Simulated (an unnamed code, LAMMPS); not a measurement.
# Molecular dynamics of amorphous Ge (61 atoms), part 2 of 2

Aim: follow amorphous Ge (61 atoms) for a short time with forces from DFT, then look at structure and electrons in the last frame.

unnamed code; Kohn-Sham DFT, PBE, PAW (set soft_2), plane waves.

The cell: 61 Ge. The quench rate of 6 K/ps far exceeds what a furnace or splat quench reaches. The network of bonds at the start is that of the classical potential that made the cell. Only the Γ point is sampled, in a cell whose shortest periodic width is 11 Å.

So far. Step 3 (Dynamics started at 600 K): Over the second half of 134 fs the temperature averages 442 K, falling from about 494 to 400 K (means over the first and last quarter of that half). The conserved energy stays within 0.036 meV/atom, peak to peak. The atoms reach a mean square displacement of 0.12 Å² at the end; the farthest move is 0.70 Å.

## 4. Structure statistics late in the run

The g(r) is a mean over the second half; what follows it is taken at the last frame.

Density 5.23 g/cm³, 23.08 Å³ an atom.

Mean of 18 frames. Pair distribution function in bins of 0.2 Å:

| r (Å) | total |
| --- | --- |
| 2.20 | 0.03 |
| 2.40 | 2.70 |
| 2.60 | 2.87 |
| 2.80 | 0.34 |
| 3.00 | 0.13 |
| 3.20 | 0.21 |
| 3.40 | 0.41 |
| 3.60 | 1.20 |
| 3.80 | 1.32 |
| 4.00 | 1.49 |
| 4.20 | 1.51 |
| 4.40 | 1.30 |
| 4.60 | 1.06 |
| 4.80 | 0.90 |
| 5.00 | 0.84 |
| 5.20 | 0.84 |
| 5.40 | 0.73 |

Bonds by pair of elements; cutoffs follow the first minimum of g(r), held within bounds set by covalent radii, and pairs that aren't listed don't count as bonded:

```
pair A-B  cutoff (Å)  bonds  mean length (Å)  spread (Å)  shortest (Å)  B about A  A about B
   Ge-Ge        2.98    124             2.53       0.092          2.31       4.07       4.07
```

How many atoms have how many bonded neighbours:

```
element  mean  3   4  5
     Ge  4.07  2  53  6
```

Bond angles, per cent of each kind in bins of 5°:

```
angle (°)  Ge-Ge-Ge
    70–75       2.1
    75–80       1.3
    80–85       2.6
    85–90       5.2
    90–95       9.9
   95–100      10.2
  100–105      13.0
  105–110      14.3
  110–115      11.2
  115–120       9.1
  120–125       7.8
  125–130       5.0
  130–135       1.8
  135–140       2.3
  140–145       1.0
  145–150       0.8
  150–155       0.3
  155–160       0.5
  160–165       1.3
  165–170       0.0
  170–175       0.3
```

Bond angles (no mean is given where the spread exceeds 20°):

| angle | count | mean (°) | spread (°) |
| --- | --- | --- | --- |
| Ge-Ge-Ge | 384 | 108 | 16.8 |

Bond length by coordination (bonds to H left out):

```
element  coordination  atoms  mean bond length (Å)
     Ge             3      2                  2.62
     Ge             4     53                  2.52
     Ge             5      6                  2.56
```

Rings of the network by King's shortest-path rule, up to 12 atoms, one path for each pair of neighbours; H, halogens, alkali and alkaline-earth atoms are left out, and the last column divides by all other atoms, bonded or not:

```csv
ring size (atoms),rings,per network atom
4,5,0.082
5,31,0.508
6,49,0.803
7,28,0.459
8,5,0.082
```

The first peak of g(r) lies near 2.5 Å. By these cutoffs 87 % of Ge atoms have 4 bonded neighbours. The Ge-Ge-Ge angle averages 108° with a spread of 17°. Bonds at Ge atoms with 4 neighbours average 2.52 Å, against 2.56 Å at those with 5. Rings of 6 atoms are the most common (42 % of those counted); sizes run from 4 to 8.

## 5. Single point at the last frame

The last frame is solved once more, with the analyses that the dynamics left out.

File input.yaml:

```yaml
crystal:
  lattice:
    - [11.2075, 0.0, 0.0]
    - [0.0, 11.2075, 0.0]
    - [0.0, 0.0, 11.2075]
  atoms:
    - { symbol: Ge, position: [0.99746, 0.09508, 0.01208] }
    - { symbol: Ge, position: [0.00441, 0.39643, 0.74503] }
    - { symbol: Ge, position: [0.07964, 0.04089, 0.79191] }
    - { symbol: Ge, position: [0.73597, 0.93217, 0.68547] }
    - { symbol: Ge, position: [0.02738, 0.99036, 0.38089] }
    - { symbol: Ge, position: [0.80282, 0.35491, 0.81843] }
    - { symbol: Ge, position: [0.78324, 0.10185, 0.55197] }
    - { symbol: Ge, position: [0.46502, 0.77631, 0.31273] }
    - { symbol: Ge, position: [0.1594, 0.58304, 0.27148] }
    - { symbol: Ge, position: [0.95291, 0.47883, 0.5456] }
    - { symbol: Ge, position: [0.58858, 0.62391, 0.61472] }
    - { symbol: Ge, position: [0.33278, 0.43835, 0.34043] }
    - { symbol: Ge, position: [0.71542, 0.55548, 0.78332] }
    - { symbol: Ge, position: [0.50727, 0.40505, 0.6781] }
    - { symbol: Ge, position: [0.81525, 0.7216, 0.38447] }
    - { symbol: Ge, position: [0.5002, 0.98206, 0.09451] }
    - { symbol: Ge, position: [0.30703, 0.34989, 0.75488] }
    - { symbol: Ge, position: [0.51715, 0.44535, 0.22088] }
    - { symbol: Ge, position: [0.96897, 0.82047, 0.48228] }
    - { symbol: Ge, position: [0.42289, 0.07385, 0.91189] }
    - { symbol: Ge, position: [0.579, 0.84657, 0.57167] }
    - { symbol: Ge, position: [0.52031, 0.36477, 0.00545] }
    - { symbol: Ge, position: [0.64811, 0.1443, 0.38076] }
    - { symbol: Ge, position: [0.37022, 0.90192, 0.64964] }
    - { symbol: Ge, position: [0.06352, 0.56402, 0.87624] }
    - { symbol: Ge, position: [0.48929, 0.53622, 0.85867] }
    - { symbol: Ge, position: [0.24179, 0.04416, 0.35139] }
    - { symbol: Ge, position: [0.51591, 0.76672, 0.99682] }
    - { symbol: Ge, position: [0.13285, 0.22269, 0.66884] }
    - { symbol: Ge, position: [0.18064, 0.74289, 0.12218] }
    - { symbol: Ge, position: [0.46096, 0.26164, 0.49349] }
    - { symbol: Ge, position: [0.27441, 0.93463, 0.84177] }
    - { symbol: Ge, position: [0.85956, 0.42994, 0.18027] }
    - { symbol: Ge, position: [0.7683, 0.12121, 0.98075] }
    - { symbol: Ge, position: [0.903, 0.98069, 0.19201] }
    - { symbol: Ge, position: [0.2063, 0.24803, 0.28416] }
    - { symbol: Ge, position: [0.26535, 0.57478, 0.78222] }
    - { symbol: Ge, position: [0.66945, 0.2477, 0.68032] }
    - { symbol: Ge, position: [0.65869, 0.87552, 0.3605] }
    - { symbol: Ge, position: [0.26016, 0.7114, 0.61044] }
    - { symbol: Ge, position: [0.74535, 0.54175, 0.48213] }
    - { symbol: Ge, position: [0.95309, 0.78268, 0.08703] }
    - { symbol: Ge, position: [0.62672, 0.09602, 0.81689] }
    - { symbol: Ge, position: [0.81113, 0.64606, 0.17465] }
    - { symbol: Ge, position: [0.14719, 0.26992, 0.07127] }
    - { symbol: Ge, position: [0.01805, 0.33286, 0.37112] }
    - { symbol: Ge, position: [0.30436, 0.10096, 0.55901] }
    - { symbol: Ge, position: [0.30991, 0.73741, 0.93573] }
    - { symbol: Ge, position: [0.70493, 0.36872, 0.34799] }
    - { symbol: Ge, position: [0.05393, 0.46961, 0.07886] }
    - { symbol: Ge, position: [0.91929, 0.74053, 0.86802] }
    - { symbol: Ge, position: [0.94803, 0.88677, 0.70024] }
    - { symbol: Ge, position: [0.69082, 0.7677, 0.84608] }
    - { symbol: Ge, position: [0.74192, 0.32327, 0.02208] }
    - { symbol: Ge, position: [0.98266, 0.16079, 0.50237] }
    - { symbol: Ge, position: [0.33014, 0.26728, 0.95432] }
    - { symbol: Ge, position: [0.691, 0.01982, 0.1892] }
    - { symbol: Ge, position: [0.09767, 0.63753, 0.48566] }
    - { symbol: Ge, position: [0.57855, 0.64766, 0.17289] }
    - { symbol: Ge, position: [0.41906, 0.62393, 0.46685] }
    - { symbol: Ge, position: [0.31846, 0.90608, 0.19101] }
kpoints:
  mp_grid: { grid: [1, 1, 1] }
hamiltonian:
  xc: pbe
scf:
  occupations: { method: gaussian, width: 0.05 }
output:
  forces: true
  stress: true
  populations: intrinsic
  dos:
    method: { smearing: { sigma: 0.08 } }
    de: 0.1
    projected: { site_lists: { Ge: [Ge] } }
  eigenvalues: true
  write_density: true
  write_potential: true
  volumetric_format: npy
  elf: true
```

On the command line:

```bash
dft run input.yaml --threads 4 --pin off --max-ram 8192MiB --backend cpu --events-out ev --progress --plain --runs-dir out
```

Numbers of over 12 decimals in the logs are rounded to 6 here.

The program printed:

```text
[...]
Crystal: 61 atoms, lattice volume = 1407.752 Å³
Basis set: ecut = 420 eV, 27609 PW (Γ), exchange–correlation on 150×150×150 points (8 copies of the dense FFT grid, shifted against one another)
Bands: 513, of which v1, the nominal top of the filled ones, is band 427 counted from 1 (426 counted from 0)
Symmetry: 1 space group operations
[...]
k-points: 1
[...]
SCF iter   1: F=—  HF=-261975.049079 eV  |F-HF|=—  |Δ(HF+E_count)|=         —  Δρ=4.31e-3  dr2=9.09e-1  ethr=1.77e-3  ⟨swp⟩=6.0  Hψ=1810  notcnv=0
[...]
SCF iter   9: F=-261974.861398 eV  HF=-261974.861398 eV  |F-HF|=6.75e-9  |Δ(HF+E_count)|=   2.23e-7  Δρ=1.18e-6  dr2=2.55e-8  ethr=1.17e-11  ⟨swp⟩=12.0  Hψ=3416  notcnv=0
SCF 1 converged in 9 iterations: F = -261974.861398 eV  dr2 = 2.55e-8
[...]
SCF converged after 9 iterations
Free energy (F): -261974.861398 eV
[...]
Internal energy: -261974.857215 eV  (E = F + TS)
E sigma→0 (E₀):  -261974.859306 eV
Entropy (-TS):   -0.004183 eV (-0.069 meV/atom)
Fermi energy:    8.138941 eV
[...]
--- Forces (eV/Å), atoms counted from 1 ---
  atom   1  Ge    -0.26011071    -0.17671111    -0.62495797
  atom   2  Ge    -0.52565570    -0.29302648    -0.04556358
  atom   3  Ge     0.31464375    -0.04460323     1.09103639
  atom   4  Ge    -0.43373329     0.76744901     1.37356284
  atom   5  Ge     0.72610334     0.73375528    -1.10622336
  atom   6  Ge     0.49427163     0.28329751    -0.46532423
  atom   7  Ge    -0.52482731     0.56533006    -0.18761335
  atom   8  Ge    -0.44718739     0.06951899    -0.20663536
  atom   9  Ge     0.54173587    -0.59371413    -0.25937865
  atom  10  Ge     0.26819580    -0.00847124    -0.29689618
  atom  11  Ge    -0.40617421    -0.38988025    -0.50859091
  atom  12  Ge     0.33995079     0.40328450     0.29710445
  atom  13  Ge    -0.21877275     0.20224545     0.52698344
  atom  14  Ge     0.12444666    -0.39928674    -1.16033648
[...]
atom  60  Ge    -0.64494924    -0.64971215    -0.09459460
  atom  61  Ge     0.20779743     0.16895436     0.77773969
  max |Σ_I F_I| component: 8.33e-6 eV/Å
--- Stress (GPa, compression-positive) ---
        1.550086       0.856897       0.708425
        0.856897       4.612752      -0.888670
        0.708425      -0.888670       3.691488
  P = ⅓ Tr σ = 3.2848 GPa (32.848 kbar)
--- Band table (eV) ---
[...]
--- intrinsic populations: 61 sites ---
  site symbol       q [e]
     0     Ge     13.9923
     1     Ge     13.9937
     2     Ge     13.9689
[...]
60     Ge     14.0295
  spilling = -0.000000 (of n_electrons = 854.000000)
```

It took 27 s on 4 threads of Arm Neoverse V2, shared host; peak memory 2.1 GiB; 1.7 min of CPU time.

Numbers from this run:

```
free energy                                      : -261974.8614 eV
free energy per atom                             : -4294.6699 eV/atom
SCF cycles                                       : 9
pressure                                         : 3.285 GPa
r.m.s. force component                           : 0.5252 eV/Å
longest force                                    : 2.07 eV/Å
Fermi energy                                     : 8.139 eV
gap (highest filled to lowest empty level) : 0.1613 eV
```

Neighbours are counted within 2.98 Å (Ge-Ge), the cutoffs taken from the dynamics.

Length of the force by element and coordination:

```
element  coordination  atoms  mean length of the force (eV/Å)  spread  least   most
     Ge           all     61                            0.827   0.379  0.103   2.07
     Ge             3      2                            0.658   0.225  0.433  0.883
     Ge             4     53                            0.827   0.372  0.103   2.07
     Ge             5      6                            0.889   0.450  0.306   1.63
```

Intrinsic-atomic-orbital charges by element and coordination:

```
element  coordination  atoms  mean charge (e)  spread    least    most
     Ge           all     61                0   0.034  -0.0835  0.0993
     Ge             3      2           0.0297  0.0192   0.0105   0.049
     Ge             4     53           0.0012  0.0332  -0.0709  0.0993
     Ge             5      6          -0.0201  0.0345  -0.0835  0.0209
```

Density of states as counts of states in windows of 1 eV (from the Fermi level), total and the larger projections:

```
from (eV)  to (eV)  total  Ge p  Ge s
      -18      -13    0.0   0.0   0.0
      -13      -12    2.1   0.1   2.0
      -12      -11   12.7   3.4   9.3
      -11      -10   20.3   6.0  14.2
      -10       -9   16.7   5.1  11.5
       -9       -8   17.0   5.5  11.4
       -8       -7   18.6   6.8  11.6
       -7       -6   16.3   7.2   9.0
       -6       -5   13.1   6.8   6.2
       -5       -4   12.4  10.2   2.2
       -4       -3   28.7  26.4   2.2
       -3       -2   26.5  23.8   2.4
       -2       -1   36.9  33.7   2.9
       -1        0   23.3  20.4   2.6
        0        1   20.9  15.4   4.8
        1        2   28.3  20.5   6.2
        2        3   29.1  21.5   5.0
        3        4   38.5  28.7   4.8
        4        5   35.5  25.6   3.4
```

The curve was stored every 0.10 eV, coarse against its broadening of 0.08 eV, so these counts are rough.

Between -25 and -18 eV lie 610 more states.

The levels nearest the highest filled one (over half full), pooled over k-points and spins:

| level less the highest filled one (eV) | occupation |
| --- | --- |
| -0.509 | 2 |
| -0.377 | 2 |
| -0.317 | 2 |
| -0.254 | 2 |
| -0.174 | 2 |
| 0 | 1.98 |
| 0.161 | 0.022 |
| 0.228 | 0 |
| 0.352 | 0 |
| 0.362 | 0 |
| 0.542 | 0 |
| 0.730 | 0 |

Valence density in the bc plane at fractional x = 0.318, with atoms of Ge within 0.2 Å of it. It is the smooth field of the valence electrons, not physical close to the nuclei.

Ten steps, logarithmic in the rise over the least value, from '_' (0 e/Å³) to '@' (31 e/Å³), each cell a mean:
```
__________..::**@@%%==..__________________::==####==..__________
............::++%%##==..________________..::**@@@@++::..........
..............::----::....__________......::--++++--....::----::
::....________......::::....____....::..................::++++--
..______________..::==++==::......::==--::..__________..::--==::
..______________..--%%@@##--......::==--::..__________....::::..
________________..::**##**::........::........______....::::....
..________________..::::::..________..................::----::..
....::::::..____________________________..::----::....::====::..
..::++##++::..__________________________..::----::......::::....
..--##@@##--..__________________________....::::....____........
..::==++==::..________________________..........________________
__..........__________________________......____________________
........________________............____________________________
........______________..::++++==::..__________________________..
..::....____________....==%%@@**::..__________________________..
........____________....--++##==::..____________________........
....__________________....::::....__________________....::::::..
..__________________________________________________..--##%%**::
..________________________________________________....==%%@@##::
____________________________________________________..::==++--..
______________________________________________________........__
______________........________________________....______________
____________..::==--::..__________________....::::..____________
```
Columns run along b (11.2 Å), rows up along c (11.2 Å). Atoms in or near the plane, at fractional coordinates: Ge at (0.44, 0.34), Ge at (0.35, 0.75), Ge at (0.10, 0.56), Ge at (0.74, 0.94), Ge at (0.27, 0.95), Ge at (0.91, 0.19).

ELF in the bc plane at fractional x = 0.318, with atoms of Ge within 0.2 Å of it. It is the smooth field of the valence electrons, not physical close to the nuclei.

Ten even steps from '_' (0.01) to '@' (0.67), each cell a mean:
```
++++++**%%%%++::____--++++::________..--****--....==++++======++
@@%%****%%@@**::__..==****::____..::--++##**::____--**%%##****%%
@@@@##**##%%**++++**%%@@##--::::==++++##%%%%++----++%%@@**====**
##%%##++====++**%%@@@@%%**++++****++++**##@@%%******%%##++::::==
****==::....::++##**==----++##%%**++--==++****==----++**++====++
++--..______..==**==..__..==##%%**++--==++**==::....==##@@%%##**
==::......__..--++++::..::++####********%%%%**==----++##%%%%%%##
**++++++++--..::==********##**====++##%%@@%%**++**####++====++**
@@%%********==::..--++****++::......--****++==++**@@@@++----++##
@@**--..--++**==......::::..______..--++**++====**%%@@##++++**@@
##==..__..++##**--..______________::==##@@%%******##%%##****##%%
**++--::--**##**--::........::::::==**##@@@@%%##++==--------==++
##%%##******++----::--==++######**********####==::..______..::==
%%@@@@%%**--::....::++########%%%%##**++++++==--..________..--**
##******++--::..::==####++----==**##++----::::::::........::++##
**********++====++##%%##==____..++**==::......::::--------==##%%
%%##************##%%%%##++::..--++**==::..__....--==++**++**%%@@
@@%%**++==++******####****++++++****==::..____..--++##**++==**%%
##**==::..::==++++==----==++++++==--::......__..--****==..__::++
##++::______..::::....__....::::....____........--****==____..++
##==..________......______________________..::::--++**++==--++**
++::________..--====--..________________..::--==----==++****####
....____..--++********++--______________::==****++==::::------::
....::--==****++====****++::__________::==****++++++==::........
```
Columns run along b (11.2 Å), rows up along c (11.2 Å). Atoms in or near the plane, at fractional coordinates: Ge at (0.44, 0.34), Ge at (0.35, 0.75), Ge at (0.10, 0.56), Ge at (0.74, 0.94), Ge at (0.27, 0.95), Ge at (0.91, 0.19).

Intrinsic-atomic-orbital charges run from -0.08 to +0.10 e. Within 0.4 eV of the Fermi level the largest share is Ge p (81 % of the projected weight).

Local excerpt of 8 atoms (numbers count through the whole input) about Ge53, whose charge lies farthest from its element's mean; x, y, z are measured from there.

```csv
atom,x,y,z,distance (Å),bonds,intrinsic-atomic-orbital charge (e),Fx,Fy,Fz (eV/Å)
Ge53,0.00,0.00,0.00,0.00,4,0.10,0.54,-0.14,0.25
Ge13,0.28,-2.38,-0.70,2.50,4,0.01,-0.22,0.20,0.53
Ge28,-1.96,-0.01,1.69,2.59,4,-0.04,0.75,0.07,0.52
Ge51,2.56,-0.30,0.25,2.59,4,-0.02,-0.19,0.06,0.43
Ge4,0.51,1.84,-1.80,2.63,5,-0.04,-0.43,0.77,1.37
Ge11,-1.15,-1.61,-2.59,3.26,5,-0.02,-0.41,-0.39,-0.51
Ge21,-1.25,0.88,-3.08,3.44,4,0.04,-0.56,-0.06,-0.54
Ge26,-2.26,-2.59,0.14,3.44,4,0.01,0.90,0.22,0.79
```

The column of bonds counts only the pairs Ge-Ge within 2.98 Å; other neighbours, such as metal atoms beside each other in a compound, aren't counted, and periodic images can show an atom twice.

## 6. Summary of results

- mean temperature, second half: 442.1 K
- temperature swing, second half: 39.92 K
- slope of the conserved energy against time, by least squares: 0.0574 meV/atom/ps
- free energy per atom: -4294.6699 eV/atom
- pressure: 3.285 GPa
- r.m.s. force component: 0.5252 eV/Å
- gap (highest filled to lowest empty level): 0.1613 eV
- wall time of the 2 DFT runs: 12 min

Over the second half of 134 fs the temperature averages 442 K, falling from about 494 to 400 K (means over the first and last quarter of that half). The conserved energy stays within 0.036 meV/atom, peak to peak. The mean temperature of 442 K lies well off the 600 K of the input: without a thermostat, part of the starting kinetic energy flows into potential energy (about half from a start near a minimum). The count of bonds goes from 126 in the first frame to 124 in the last, by one set of cutoffs: 3 pairs passed out of them and 1 came within. The run spans 0.13 ps, too short for its means to be equilibrium values. Counting bonds as in the table, 87 % of Ge atoms have 4 bonded neighbours. Filled and empty levels are parted by 0.161 eV (at Γ alone); a semilocal functional tends to put such gaps too low. In a disordered cell it changes from sample to sample, and tail or defect levels can set it.

What to keep in mind: The starting topology of bonds comes from the classical model; in DFT 3 of its 126 bonded pairs passed out of the cutoffs and 1 came within them. The stress is far from hydrostatic: its diagonal is 1.6, 4.6, 3.7 GPa, compression counted positive. The pressure of 3.3 GPa is that of one thermal frame at a volume set beforehand, without the kinetic term.

[Logs are printed without paths, hosts, clocks, repeated set-up lines and the standing remarks that a program may print on its own settings, such as how far it seeks lower states.]

[Hosts, paths, dates, database ids (printed as entryN), source tags and the programs' standing remarks are cut or masked in the printed files.]
